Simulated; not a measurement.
Entries from a set of simulations; values are calculated unless marked as measured. Some values are withheld and marked by numbers in brackets.

**How Ca(100) screens a field**

The cell holds 7 atoms: 7 Ca. Its edges and angles: a = 3.946 Å, b = 3.946 Å, c = 34.740 Å, α = 90.0°, β = 90.0°, γ = 90.0°. Vacuum lies along c.

```
Ca
1.0
     3.94566    0.00000    0.00000
     0.00000    3.94566    0.00000
     0.00000    0.00000   34.74000
Ca
7
Direct
  0.00000 0.00000 0.25907
  0.50000 0.50000 0.33938
  0.00000 0.00000 0.41969
  0.50000 0.50000 0.50000
  0.00000 0.00000 0.58031
  0.50000 0.50000 0.66062
  0.00000 0.00000 0.74093
```

- method: plane-wave DFT, LDA, built-in PAW (and 1 further level or step)
- program: unnamed code
- settings of one run: cutoff 420 eV, 14×14×1 k-mesh, smearing width 0.1 eV, metal Ca, face 100, 7 layers
- cost: 8 runs, 12 min in all on 2 threads of Arm Neoverse V1, shared host (the runs of this entry)
- notes: The program’s warnings: xc potential rough in thin density. The atoms are held at bulk positions with the tabulated experimental lattice constant.
- work function: 2.90 eV
- image plane, upper face: [1]
- induced electrons on the upper face over ε₀E: -1.00
- equivalent conductor thickness p/(ε₀AE): 21.6 Å
- inner field over outer field: 0.00172

Q: Give the missing entries.

[1] image plane, upper face (Ca(100)): 2.39 Å. The induced charge has its centre 2.39 Å outside the outermost atoms; this is the plane from which a capacitor's gap or an image potential counts.

[Logs are printed without paths, hosts, clocks, repeated set-up lines and the standing remarks that a program may print on its own settings, such as how far it seeks lower states.]

[Hosts, paths, dates, database ids (printed as entryN), source tags and the programs' standing remarks are cut or masked in the printed files.]

[Maps of the electrostatic potential energy from the program leave out the sawtooth potential of an applied field or a dipole correction, so their vacuum need not be flat; planar profiles and work functions include it.]
